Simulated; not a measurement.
**Scatterers in a linear Ta chain**

Which defect blocks the current most, and in which spin?

Main program and level: unnamed code; DFT PBE, plane waves, PAW; relaxation of a chain's period, in the first sound run; inputs show where later runs differ.

Most raw output is cut from this account.

In doubt: warnings of the run leave room for a lower electronic state (steps 4, 5), so energies may not be the lowest and differences between runs may mislead.

## (1) The structure

The cell holds 1 atom: 1 Ta. Cell: a = 7.500 Å, b = 7.500 Å, c = 3.162 Å, α = 90.0°, β = 90.0°, γ = 90.0°. Vacuum lies along a and b. The structure's axis is c.

## (2) The relaxed wire

Band widths follow the bond lengths, so the chain is relaxed first. The atoms and the third cell vector are free; the box across stays fixed as vacuum. Moments are seeded so that a magnetic state can form if it lies lower. A Fermi-Dirac smearing is set since the result may be a metal. The pressure printed is a third of the stress's trace over the whole box, vacuum included; only the stress along the axis is relaxed.

input.yaml

```yaml
crystal:
  lattice:
    - [7.5, 0.0, 0.0]
    - [0.0, 7.5, 0.0]
    - [0.0, 0.0, 3.162]
  atoms:
    - { symbol: Ta, position: [0.5, 0.5, 0.0], spin: 2.0 }
magnetization:
  spin_polarized: true
kpoints:
  mp_grid: { grid: [1, 1, 26] }
scf:
  occupations: { method: fermi_dirac, width: 0.05 }
hamiltonian:
  xc: pbe
relax:
  cell: { fix: [a, b, alpha, beta, gamma] }
  max_steps: 60
```

Run with:

```
> dft run input.yaml --threads 4 --pin off --max-ram 8192MiB --backend cpu --events-out ev --progress --plain --runs-dir out
```

Elapsed: 14 s, on 4 threads of Intel Xeon Platinum 8259CL at 2.50GHz (Skylake/Cascade Lake), shared host; peak memory 0.5 GiB; 36 s of CPU time.

Step by step:

| step | energy less that of the first step (eV) | largest force component (eV/Å) | pressure (GPa) | volume (Å³) |
| --- | --- | --- | --- | --- |
| 1 | 0.0000 | 0.0000 | -1.39 | 177.86 |
| 2 | -0.1797 | 0.0000 | -1.09 | 169.19 |
| 3 | -0.4423 | 0.0000 | -2.12 | 160.52 |
| 4 | -0.7920 | 0.0000 | -2.21 | 151.85 |
| 5 | -1.0675 | 0.0000 | -1.42 | 143.18 |
| 6 | -1.1445 | 0.0000 | 0.25 | 134.51 |
| 7 | -1.1523 | 0.0000 | -0.18 | 136.33 |
| 8* | -1.1519 | 0.0000 | -0.18 | 136.33 |

Relaxation steps marked * repeat the geometry before them on a plane-wave basis chosen anew for their cell, so energy and pressure can jump there.

| cell as run | before | after | change |
| --- | --- | --- | --- |
| c (Å) | 3.162 | 2.424 | -23.4 % |

The relaxed structure:

```
Ta
1.0
     7.50000    0.00000    0.00000
     0.00000    7.50000    0.00000
     0.00000    0.00000    2.42363
Ta
1
Direct
  0.50000 0.50000 0.00000
```

This step gave:

```
energy at zero smearing    : -9927.1282 eV
total moment               : 1.141 μB
absolute moment            : 1.141 μB
cell length along the wire : 2.424 Å
```

Site moment by atom:

| atom | site moment (μB) |
| --- | --- |
| Ta1 | 0.487 |

The cell's length comes to 2.424 Å with an absolute moment of 1.14 μB a cell. That is -23 % against the start, more than a small adjustment.

The cell shrank by 23.4 % in its periodic edges.

## (3) Bands of the perfect wire

This step: DFT PBE, plane waves, PAW; channels and complex bands of a perfect chain.

At the relaxed period the Bloch states of the perfect chain are found at each energy: those that move forward count the open channels, and those that decay describe how a disturbance dies away inside the wire itself. An energy step of 0.035 eV is under the 0.039 eV that the program asks for its thermal average at 300 K.

input.yaml, the sections that differ from step 2:

```yaml
crystal:
  lattice:
    - [7.5, 0.0, 0.0]
    - [0.0, 7.5, 0.0]
    - [0.0, 0.0, 2.4236265828]
  atoms:
    - { symbol: Ta, position: [0.5, 0.5, 0.0], spin: 0.49 }
kpoints:
  mp_grid: { grid: [1, 1, 34] }
output:
  transmission:
    e_range: [-2, 2]
    de: 0.035
    kmesh: [1, 1]
    reduced_basis: true
    leads: [[0, 0]]
# magnetization, scf, hamiltonian: as in step 2
# relax: removed
```

Wall time 17 s (4 threads); peak memory 0.53 GiB.

This step gave:

```
energy at zero smearing                                   : -9927.1279 eV
total moment                                              : 0.9113 μB
absolute moment                                           : 0.9123 μB
channels at the energy nearest the Fermi level, spin up   : 6
channels at the energy nearest the Fermi level, spin down : 4
conductance of the lead as this run defines it            : 5.175 G₀
band gap                                                  : 0 eV
```

Table of open channels of the lead by energy, zero at the Fermi level:

| energy (eV) | spin up | spin down |
| --- | --- | --- |
| -2.000 | 3 | 3 |
| -1.790 | 4 | 3 |
| -1.615 | 4 | 3 |
| -1.405 | 4 | 4 |
| -1.195 | 4 | 4 |
| -0.985 | 4 | 4 |
| -0.810 | 4 | 4 |
| -0.600 | 5 | 4 |
| -0.390 | 6 | 4 |
| -0.215 | 6 | 4 |
| -0.005 | 6 | 4 |
| 0.205 | 6 | 6 |
| 0.415 | 6 | 6 |
| 0.590 | 6 | 6 |
| 0.800 | 6 | 6 |
| 1.010 | 6 | 6 |
| 1.185 | 6 | 6 |
| 1.395 | 4 | 6 |
| 1.605 | 4 | 6 |
| 1.815 | 1 | 6 |

Spin up; the slowest values at each energy, most degenerate partners merged, listed up to 1.5 1/Å. The Im kz of the slowest decaying states by energy, zero at the Fermi level:

| energy (eV) | decay 1 (Å⁻¹) | decay 2 (Å⁻¹) | decay 3 (Å⁻¹) | decay 4 (Å⁻¹) |
| --- | --- | --- | --- | --- |
| -2.000 | 0.0906 | 0.700 | 0.712 | 1.12 |
| -1.790 | 0.647 | 0.660 | 1.09 | 1.20 |
| -1.615 | 0.599 | 0.612 | 1.07 | 1.18 |
| -1.405 | 0.535 | 0.549 | 1.04 | 1.16 |
| -1.195 | 0.460 | 0.475 | 1.01 | 1.13 |
| -0.985 | 0.367 | 0.385 | 0.985 | 1.11 |
| -0.810 | 0.264 | 0.287 | 0.960 | 1.09 |
| -0.600 | 0.0284 | 0.928 | 1.06 | 1.25 |
| -0.390 | 0.894 | 1.04 | 1.23 | 1.37 |
| -0.215 | 0.865 | 1.01 | 1.21 | 1.35 |
| -0.005 | 0.829 | 0.985 | 1.18 | 1.33 |
| 0.205 | 0.789 | 0.956 | 1.16 | 1.31 |
| 0.415 | 0.747 | 0.926 | 1.13 | 1.29 |
| 0.590 | 0.709 | 0.900 | 1.11 | 1.27 |
| 0.800 | 0.658 | 0.869 | 1.08 | 1.25 |
| 1.010 | 0.598 | 0.836 | 1.06 | 1.23 |
| 1.185 | 0.537 | 0.807 | 1.03 | 1.21 |
| 1.395 | 0.0335 | 0.424 | 0.771 | 1.00 |
| 1.605 | 0.326 | 0.734 | 0.974 | 1.16 |
| 1.815 | 0.103 | 0.176 | 0.188 | 0.350 |

Spin down; the slowest values at each energy, most degenerate partners merged, listed up to 1.5 1/Å. The Im kz of the slowest decaying states by energy, zero at the Fermi level:

| energy (eV) | decay 1 (Å⁻¹) | decay 2 (Å⁻¹) | decay 3 (Å⁻¹) | decay 4 (Å⁻¹) |
| --- | --- | --- | --- | --- |
| -2.000 | 0.351 | 0.829 | 0.854 | 1.17 |
| -1.790 | 0.276 | 0.787 | 0.814 | 1.14 |
| -1.615 | 0.197 | 0.751 | 0.778 | 1.12 |
| -1.405 | 0.704 | 0.733 | 1.10 | 1.18 |
| -1.195 | 0.653 | 0.684 | 1.07 | 1.16 |
| -0.985 | 0.597 | 0.630 | 1.04 | 1.13 |
| -0.810 | 0.545 | 0.580 | 1.02 | 1.11 |
| -0.600 | 0.473 | 0.513 | 0.987 | 1.09 |
| -0.390 | 0.387 | 0.434 | 0.957 | 1.06 |
| -0.215 | 0.294 | 0.353 | 0.930 | 1.04 |
| -0.005 | 0.0916 | 0.215 | 0.898 | 1.01 |
| 0.205 | 0.863 | 0.982 | 1.18 | 1.33 |
| 0.415 | 0.826 | 0.953 | 1.16 | 1.31 |
| 0.590 | 0.794 | 0.929 | 1.14 | 1.29 |
| 0.800 | 0.753 | 0.898 | 1.11 | 1.27 |
| 1.010 | 0.708 | 0.866 | 1.08 | 1.25 |
| 1.185 | 0.667 | 0.839 | 1.06 | 1.23 |
| 1.395 | 0.610 | 0.805 | 1.03 | 1.21 |
| 1.605 | 0.541 | 0.769 | 1.00 | 1.19 |
| 1.815 | 0.437 | 0.731 | 0.974 | 1.16 |

Site moment by atom:

| atom | site moment (μB) |
| --- | --- |
| Ta1 | 0.392 |

By hand: the program gives 7.1279 × 10^14 S/m² over the cell's cross-section of 56.25 Å² = 5.625 × 10^-19 m², so one cell conducts 4.009 × 10^-4 S. Divided by G0 = 2e²/h = 7.748 × 10^-5 S this is 5.17 G0, a resistance of 2.49 kΩ.

At the computed energy nearest the Fermi level there are 6 spin-up and 4 spin-down channels, and the thermal average gives 5.17 G₀. The absolute moment is 0.91 μB here against 1.14 μB at the end of the relaxation, so the two runs did not end in the same magnetic state.

## (4) Relaxation of the scattering region, 14 atoms, defect HH set into the chain

This step: DFT PBE, plane waves, PAW; relaxation of a junction in a chain, ends held.

System of this step: linear Ta chain, HH set into the chain. The cell holds 14 atoms: 12 Ta and 2 H. Its edges and angles: a = 7.500 Å, b = 7.500 Å, c = 30.591 Å, α = 90.0°, β = 90.0°, γ = 90.0°. Regions: held atoms, 7 atoms (7 Ta); free atoms, 7 atoms (5 Ta and 2 H). Vacuum lies along a and b. The structure's axis is c.

7 atoms at the defect are free to relax, while 7 stay where the perfect chain has them, so that the ends still repeat as a lead.

input.yaml

```yaml
crystal:
  lattice:
    - [7.5, 0.0, 0.0]
    - [0.0, 7.5, 0.0]
    - [0.0, 0.0, 30.5905189942]
  atoms:
    - { symbol: Ta, position: [0.5, 0.5, 0.0], spin: 0.49 }
    - { symbol: Ta, position: [0.5, 0.5, 0.079228031], spin: 0.49 }
    - { symbol: Ta, position: [0.5, 0.5, 0.158456062], spin: 0.49 }
    - { symbol: Ta, position: [0.5, 0.5, 0.237684093], spin: 0.49 }
    - { symbol: Ta, position: [0.5, 0.5, 0.316912123], spin: 0.49 }
    - { symbol: Ta, position: [0.5, 0.5, 0.396140154], spin: 0.49 }
    - { symbol: Ta, position: [0.5, 0.5, 0.475368185], spin: 0.49 }
    - { symbol: Ta, position: [0.5, 0.5, 0.603859846], spin: 0.49 }
    - { symbol: Ta, position: [0.5, 0.5, 0.683087877], spin: 0.49 }
    - { symbol: Ta, position: [0.5, 0.5, 0.762315907], spin: 0.49 }
    - { symbol: Ta, position: [0.5, 0.5, 0.841543938], spin: 0.49 }
    - { symbol: Ta, position: [0.5, 0.5, 0.920771969], spin: 0.49 }
    - { symbol: H, position: [0.5, 0.5, 0.537789486] }
    - { symbol: H, position: [0.5, 0.5, 0.565575873] }
magnetization:
  spin_polarized: true
kpoints:
  mp_grid: { grid: [1, 1, 2] }
scf:
  occupations: { method: fermi_dirac, width: 0.05 }
hamiltonian:
  xc: pbe
relax:
  constraints: [{ sites: [0, 1, 2, 3, 9, 10, 11] }]
  f_tol: 0.03
  max_steps: 40
```

It took 2.4 min on 4 threads; peak memory 3.1 GiB; 9 min of CPU time.

Relaxation path:

| step | energy less that of the first step (eV) | largest force component (eV/Å) |
| --- | --- | --- |
| 1 | 0.0000 | 25.3182 |
| 2 | -4.4646 | 7.5334 |
| 3 | -5.9841 | 1.1796 |
| 4 | -6.1861 | 0.4592 |
| 5 | -6.1754 | 0.4900 |
| 6 | -6.1956 | 0.0409 |
| 7 | -6.1957 | 0.0126 |

Relaxation step 5 was tried and not accepted.

Forces are held to the 8 operations that the run works with; a distortion that breaks them can't arise in this run.

The atoms that moved most (Å):

| atom | dx | dy | dz | length |
| --- | --- | --- | --- | --- |
| H13 | 0.000 | 0.000 | -0.503 | 0.503 |
| H14 | 0.000 | 0.000 | -0.396 | 0.396 |
| Ta7 | 0.000 | 0.000 | -0.378 | 0.378 |
| Ta5 | 0.000 | 0.000 | -0.247 | 0.247 |
| Ta8 | 0.000 | 0.000 | 0.219 | 0.219 |
| Ta6 | 0.000 | 0.000 | -0.085 | 0.085 |
| Ta9 | 0.000 | 0.000 | -0.061 | 0.061 |

Numbers from this step:

- energy at zero smearing: -119156.0220 eV
- total moment: 4.062 μB
- absolute moment: 10.97 μB

Site moment by atom:

| atom | site moment (μB) |
| --- | --- |
| Ta1 | 0.370 |
| Ta2 | -0.336 |
| Ta3 | -0.390 |
| Ta4 | 0.257 |
| Ta5 | 0.409 |
| Ta6 | 0.335 |
| Ta7 | 0.243 |
| Ta8 | 0.249 |
| Ta9 | 0.256 |
| Ta10 | -0.542 |
| Ta11 | -0.257 |
| Ta12 | 0.367 |
| H13 | -0.003 |
| H14 | -0.002 |

The largest force component on a free atom ends at 0.013 eV/Å, under the limit of 0.03. The first H ends nearest to Ta at 1.79 Å.

## (5) Transmission, 14 atoms, defect HH set into the chain

This step: DFT PBE, plane waves, PAW; transmission of a junction in a chain.

The cell is now read as a scatterer between two semi-infinite leads, named by two sites one period apart. The scattering states in its self-consistent potential are matched to the leads' states at each energy. One point across is taken, as for a wire in vacuum.

input.yaml

```yaml
crystal:
  lattice:
    - [7.5, 0.0, 0.0]
    - [0.0, 7.5, 0.0]
    - [0.0, 0.0, 30.5905189942]
  atoms:
    - { symbol: Ta, position: [0.5, 0.5, 0.0], spin: 0.49 }
    - { symbol: Ta, position: [0.5, 0.5, 0.079228031], spin: 0.49 }
    - { symbol: Ta, position: [0.5, 0.5, 0.158456062], spin: 0.49 }
    - { symbol: Ta, position: [0.5, 0.5, 0.237684093], spin: 0.49 }
    - { symbol: Ta, position: [0.5, 0.5, 0.3088323118], spin: 0.41 }
    - { symbol: Ta, position: [0.5, 0.5, 0.3933459488], spin: 0.33 }
    - { symbol: Ta, position: [0.5, 0.5, 0.4629987697], spin: 0.24 }
    - { symbol: Ta, position: [0.5, 0.5, 0.6110070452], spin: 0.25 }
    - { symbol: Ta, position: [0.5, 0.5, 0.6810815041], spin: 0.26 }
    - { symbol: Ta, position: [0.5, 0.5, 0.762315907], spin: 0.49 }
    - { symbol: Ta, position: [0.5, 0.5, 0.841543938], spin: 0.49 }
    - { symbol: Ta, position: [0.5, 0.5, 0.920771969], spin: 0.49 }
    - { symbol: H, position: [0.5, 0.5, 0.5213542964] }
    - { symbol: H, position: [0.5, 0.5, 0.5526238796] }
magnetization:
  spin_polarized: true
kpoints:
  mp_grid: { grid: [1, 1, 4] }
scf:
  occupations: { method: fermi_dirac, width: 0.05 }
hamiltonian:
  xc: pbe
output:
  transmission:
    e_range: [-2, 2]
    de: 0.035
    kmesh: [1, 1]
    reduced_basis: true
    leads: [[11, 0]]
  dos: { projected: true, e_range: [-4, 3] }
  write_potential: true
  write_density: true
  volumetric_format: npy
  elf: true
```

It took 2.1 min on 4 threads; peak memory 3.3 GiB; 7.4 min of CPU time.

This step gave:

| Quantity | Value |
| --- | --- |
| energy at zero smearing | -119156.0530 eV |
| total moment | 3.903 μB |
| absolute moment | 10.91 μB |
| transmission at the energy nearest the Fermi level, spin up | 0.6608 |
| transmission at the energy nearest the Fermi level, spin down | 0.6339 |
| step of the lead's Hamiltonian | 114.1 meV |
| conductance of the junction | 0.6465 G₀ |

Table of transmission by energy, zero at the Fermi level:

| energy (eV) | spin up | spin down |
| --- | --- | --- |
| -2.000 | 0.134 | 0.890 |
| -1.790 | 1.00 | 0.104 |
| -1.720 | 1.01 | 0.627 |
| -1.615 | 1.01 | 0.0642 |
| -1.405 | 0.973 | 0.408 |
| -1.195 | 0.904 | 0.925 |
| -0.985 | 0.830 | 0.796 |
| -0.810 | 0.787 | 0.697 |
| -0.600 | 0.764 | 0.631 |
| -0.390 | 0.765 | 0.615 |
| -0.215 | 0.725 | 0.622 |
| -0.005 | 0.661 | 0.634 |
| 0.205 | 0.594 | 0.644 |
| 0.415 | 0.597 | 0.705 |
| 0.590 | 0.708 | 0.658 |
| 0.800 | 0.888 | 0.675 |
| 1.010 | 0.978 | 0.739 |
| 1.185 | 1.03 | 0.927 |
| 1.325 | 0.999 | 1.18 |
| 1.395 | 1.01 | 1.09 |
| 1.535 | 1.22 | 1.09 |
| 1.605 | 0.997 | 1.11 |
| 1.815 | 0.980 | 0.996 |

Table of open channels of the lead by energy, zero at the Fermi level:

| energy (eV) | spin up | spin down |
| --- | --- | --- |
| -2.000 | 4 | 3 |
| -1.790 | 4 | 3 |
| -1.615 | 4 | 3 |
| -1.405 | 4 | 4 |
| -1.195 | 4 | 4 |
| -0.985 | 4 | 4 |
| -0.810 | 4 | 4 |
| -0.600 | 6 | 4 |
| -0.390 | 6 | 4 |
| -0.215 | 6 | 4 |
| -0.005 | 6 | 4 |
| 0.205 | 6 | 6 |
| 0.415 | 6 | 6 |
| 0.590 | 6 | 6 |
| 0.800 | 6 | 6 |
| 1.010 | 6 | 6 |
| 1.185 | 6 | 6 |
| 1.395 | 4 | 6 |
| 1.605 | 1 | 6 |
| 1.815 | 1 | 4 |

Projected DOS an atom over height of the atomic layer and energy from the Fermi level. Layers: Ta Ta Ta Ta Ta Ta Ta H H Ta Ta Ta Ta Ta (hydrogen named only where alone); broadened by a Gaussian of 0.15 eV, since few k-points sample the long cell.

Values in states/eV, 22 rows by 14 columns, each cell a mean:
```
0.95 1.67 0.78 1.60 1.10 0.66 1.13 0.02 0.01 0.85 0.57 0.60 1.52 1.25
2.10 2.00 1.98 1.75 1.84 1.03 1.62 0.06 0.04 1.80 1.01 1.88 2.40 1.42
2.26 2.40 2.49 1.47 2.41 0.96 1.55 0.05 0.03 2.51 1.22 3.13 2.40 2.08
2.01 1.94 2.17 1.38 2.06 1.29 1.77 0.04 0.05 2.12 1.23 2.32 1.93 1.79
2.82 2.89 3.09 1.89 2.35 2.27 2.74 0.04 0.09 2.32 1.69 2.81 2.61 2.90
2.60 2.49 3.02 1.44 1.85 1.01 1.33 0.03 0.06 1.67 1.16 2.62 2.07 3.23
1.49 1.27 2.39 1.61 1.53 0.69 0.82 0.04 0.06 1.40 1.28 2.32 2.13 2.46
2.91 2.46 3.09 2.59 3.65 2.48 2.80 0.06 0.09 3.49 2.73 4.16 2.72 2.57
2.38 2.22 2.32 1.07 2.05 1.52 1.90 0.06 0.07 1.90 1.02 2.44 1.22 1.60
0.95 1.25 0.73 0.55 0.73 0.47 0.83 0.08 0.08 0.79 0.37 0.80 0.92 0.67
1.49 2.42 0.77 1.60 1.32 1.16 1.87 0.11 0.12 1.50 0.98 0.89 2.58 1.37
1.18 1.54 1.01 1.64 0.98 1.79 2.11 0.10 0.09 1.40 1.15 0.81 1.96 1.52
1.82 1.46 1.76 1.74 0.83 2.24 2.20 0.11 0.07 1.51 1.79 0.98 1.63 2.09
2.03 1.72 1.62 1.69 1.26 2.07 1.94 0.11 0.09 1.97 2.45 1.14 1.26 1.86
1.63 1.32 0.89 1.44 1.52 2.18 1.74 0.06 0.07 2.45 3.59 2.17 1.67 1.43
1.18 1.27 1.72 2.64 2.53 2.04 1.18 0.06 0.06 1.24 2.03 1.41 1.25 1.26
0.45 0.61 1.11 1.34 1.18 1.00 0.57 0.08 0.07 0.38 0.54 0.25 0.35 0.62
0.21 0.20 0.23 0.17 0.23 0.31 0.18 0.04 0.04 0.16 0.25 0.17 0.12 0.22
0.49 0.43 0.11 0.14 0.49 0.52 0.22 0.05 0.06 0.19 0.40 0.43 0.12 0.19
0.35 0.30 0.12 0.13 0.37 0.42 0.21 0.05 0.05 0.20 0.33 0.33 0.12 0.16
0.08 0.14 0.36 0.42 0.47 0.32 0.13 0.04 0.03 0.14 0.31 0.51 0.42 0.23
0.05 0.16 0.52 0.64 0.67 0.42 0.17 0.04 0.04 0.18 0.41 0.72 0.58 0.27
```
Columns: height of the atomic layer (Å) from 0 to 28.2 (not evenly spaced); rows upwards: energy from the Fermi level (eV) from -3.98 to 1.47.

Site moment by atom:

| atom | site moment (μB) |
| --- | --- |
| Ta1 | 0.474 |
| Ta2 | 0.402 |
| Ta3 | 0.436 |
| Ta4 | -0.228 |
| Ta5 | -0.359 |
| Ta6 | 0.292 |
| Ta7 | 0.235 |
| Ta8 | 0.239 |
| Ta9 | 0.254 |
| Ta10 | -0.567 |
| Ta11 | -0.237 |
| Ta12 | 0.319 |
| H13 | -0.002 |
| H14 | -0.002 |

Spin density in the ca plane at fractional y = 0.500, with atoms of Ta and H within 0.2 Å of it.

Ten even steps from '0' (-0.14 e/Å³) to '9' (0.19 e/Å³), each cell a mean:
```
44444444444444444444444444444444444444444444
44444444444444444444444444444444444444444444
44444444444444444444444444444444444444444444
44444444444444444444444444444444444444444444
44444444444444444444444444444444444444444444
33333333344444444455544444444444554444444443
33333222334445655556654444444445665555554433
11233200234457865568864444444457975556754432
22333210234447754458854444444457865446754332
33443322334445544445544434434445654434544332
23443322334445644456654444444445654445644332
11233200234457865569964444444457975557864332
22333211334456665567754444444456765556654432
33333333344445555555544444444445555455544433
44333333444444444444444444444444444444444444
44444444444444444444444444444444444444444444
44444444444444444444444444444444444444444444
44444444444444444444444444444444444444444444
44444444444444444444444444444444444444444444
44444444444444444444444444444444444444444444
```
Columns run along c (16.0 Å, from fractional 0.23 to 0.75 of the cell), rows up along a (7.5 Å). Atoms in or near the plane, at fractional coordinates: Ta at (0.24, 0.50), Ta at (0.31, 0.50), Ta at (0.39, 0.50), Ta at (0.46, 0.50), Ta at (0.61, 0.50), Ta at (0.68, 0.50), H at (0.52, 0.50), H at (0.55, 0.50).

Valence density in the ca plane at fractional y = 0.500, with atoms of Ta and H within 0.2 Å of it. It is the smooth field of the valence electrons, not physical close to the nuclei.

Values in e/Å³, 11 rows by 16 columns, each cell a mean:
```
0.0 0.0 0.0 0.0 0.0 0.0 0.0 0.0 0.0 0.0 0.0 0.0 0.0 0.0 0.0 0.0
0.0 0.0 0.0 0.0 0.0 0.0 0.0 0.0 0.0 0.0 0.0 0.0 0.0 0.0 0.0 0.0
0.0 0.0 0.0 0.0 0.0 0.0 0.0 0.0 0.0 0.0 0.0 0.0 0.0 0.0 0.0 0.0
0.2 0.2 0.2 0.1 0.2 0.2 0.2 0.2 0.1 0.0 0.1 0.2 0.2 0.2 0.2 0.1
2.8 1.0 2.8 0.8 1.6 2.3 1.4 2.6 0.4 0.4 0.4 2.5 1.5 2.2 1.8 0.9
4.1 1.7 4.1 1.5 2.7 3.5 2.4 3.9 0.9 1.1 0.9 3.7 2.6 3.3 2.9 1.6
1.7 0.6 1.7 0.5 1.0 1.4 0.9 1.6 0.3 0.2 0.2 1.5 0.9 1.3 1.1 0.5
0.1 0.1 0.1 0.1 0.1 0.1 0.1 0.1 0.0 0.0 0.0 0.1 0.1 0.1 0.1 0.1
0.0 0.0 0.0 0.0 0.0 0.0 0.0 0.0 0.0 0.0 0.0 0.0 0.0 0.0 0.0 0.0
0.0 0.0 0.0 0.0 0.0 0.0 0.0 0.0 0.0 0.0 0.0 0.0 0.0 0.0 0.0 0.0
0.0 0.0 0.0 0.0 0.0 0.0 0.0 0.0 0.0 0.0 0.0 0.0 0.0 0.0 0.0 0.0
```
Columns run along c (16.0 Å, from fractional 0.23 to 0.75 of the cell), rows up along a (7.5 Å). Atoms in or near the plane, at fractional coordinates: Ta at (0.24, 0.50), Ta at (0.31, 0.50), Ta at (0.39, 0.50), Ta at (0.46, 0.50), Ta at (0.61, 0.50), Ta at (0.68, 0.50), H at (0.52, 0.50), H at (0.55, 0.50).

ELF in the ca plane at fractional y = 0.500, with atoms of Ta and H within 0.2 Å of it. It is the smooth field of the valence electrons, not physical close to the nuclei.

Ten even steps from '0' (0.00) to '9' (0.99), each cell a mean:
```
00000000000000000012342000000134210000000000
00111110000000011122221000000012221110000000
11122211100000123332211000000012233321000111
12234321111111134543211000000012344432111221
12355422223211246653211000000112345642112332
12356421234311136642111100001111246652113442
11355321134311135532111221122211224542113442
54334345334335444434532465465224543434543433
66633666633366663366663698898357664356664335
22643622643362163362264799999454055354155336
44643644643364463364464699998455365355365336
66533566534356653356652577686346654346663334
22344322234322234532321332233212334532222432
11355321234311136642111110001111235642113442
12355421233311246653211100000112246652112442
12344321122211235543211000000112345542112222
11233211111101123433211000000012234431111111
01111111000000112222211000000012222211000000
00000000000000000112331000000123211000000000
00000000000000000001452000000155310000000000
```
Columns run along c (16.0 Å, from fractional 0.23 to 0.75 of the cell), rows up along a (7.5 Å). Atoms in or near the plane, at fractional coordinates: Ta at (0.24, 0.50), Ta at (0.31, 0.50), Ta at (0.39, 0.50), Ta at (0.46, 0.50), Ta at (0.61, 0.50), Ta at (0.68, 0.50), H at (0.52, 0.50), H at (0.55, 0.50).

By hand: the program gives 8.9051 × 10^13 S/m² over the cell's cross-section of 56.25 Å² = 5.625 × 10^-19 m², so one cell conducts 5.009 × 10^-5 S. Divided by G0 = 2e²/h = 7.748 × 10^-5 S this is 0.647 G0, a resistance of 20.0 kΩ.

The conductance is 0.646 G₀, with 6 spin-up and 4 spin-down channels open in the lead. The lead's Hamiltonian steps by 114.1 meV, which the program calls too much for a lead. The largest term of the program's error estimate is 7 %.

(Continued in part 2 of 3.)

[Logs are printed without paths, hosts, clocks, repeated set-up lines and the standing remarks that a program may print on its own settings, such as how far it seeks lower states.]

[Hosts, paths, dates, database ids (printed as entryN), source tags and the programs' standing remarks are cut or masked in the printed files.]
